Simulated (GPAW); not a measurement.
Computed results, one entry a study.

Sc2CCl2 MXene monolayer: simulated STM images. The cell holds 5 atoms: 2 Cl, 2 Sc and 1 C. Cell: a = 3.442 Å, b = 3.442 Å, c = 23.800 Å, α = 90.0°, β = 90.0°, γ = 120.0°. Vacuum lies along c. The calculation used GPAW, PAW setups; slab in vacuum (and 1 further level or step) in GPAW 26.7.0, with mode pw, cutoff 500 eV, PBE, k mesh (12, 12), fermi-dirac smearing, smearing width 0.05 eV, nbands 160, dipole on, probe 6.8 Å, height 3.5 Å, vac 9 Å, STM (-0.5, 0.5) V in one of its runs. The work function, both faces (Fermi level placed in the gap by the smearing) is 5.52 eV and the ionisation energy from the upper face (highest filled level on the mesh) is 5.96 eV. The electron affinity from the upper face (lowest empty Kohn-Sham level on the mesh) is 5.07 eV, the dipole along the normal is -1.3e-4 e Å and the corrugation at 0.5 V is 0.830 Å. It took 3 runs, 22 min in all on 1 thread of Arm Neoverse V1, shared host (the runs of this entry). At 0.5 V the tip height varies by 0.83 Å over the cell. Negative sample bias images filled states, positive bias empty ones. The levels nearest the Fermi level on the mesh lie 0.893 eV apart, so the slab is gapped there: the smearing puts the Fermi level inside the gap, and from either face the ionisation energy is the work function plus 0.45 eV. Both are Kohn-Sham levels on the mesh, and semilocal gaps are too small, so the affinity tends to come out too large and the ionisation energy too small. The images are of Tersoff-Hamann type: an s-wave tip, no tip-sample forces, heights closer than in a microscope. The layer's cell and atoms come from the relaxation; spin-orbit coupling and temperature are left out.

```xyz
5
Lattice="3.4416 0.0000 0.0000 -1.7208 2.9805 0.0000 0.0000 0.0000 23.8003" Properties=species:S:1:pos:R:3
Cl    0.0000    1.9870    9.0000
Sc    1.7208    0.9935   10.6701
C     0.0000    0.0000   11.9001
Sc    0.0000    1.9870   13.1302
Cl    1.7208    0.9935   14.8003
```

[Logs are printed without paths, hosts, clocks, repeated set-up lines and the standing remarks that a program may print on its own settings, such as how far it seeks lower states.]

[Hosts, paths, dates, database ids (printed as entryN), source tags and the programs' standing remarks are cut or masked in the printed files.]
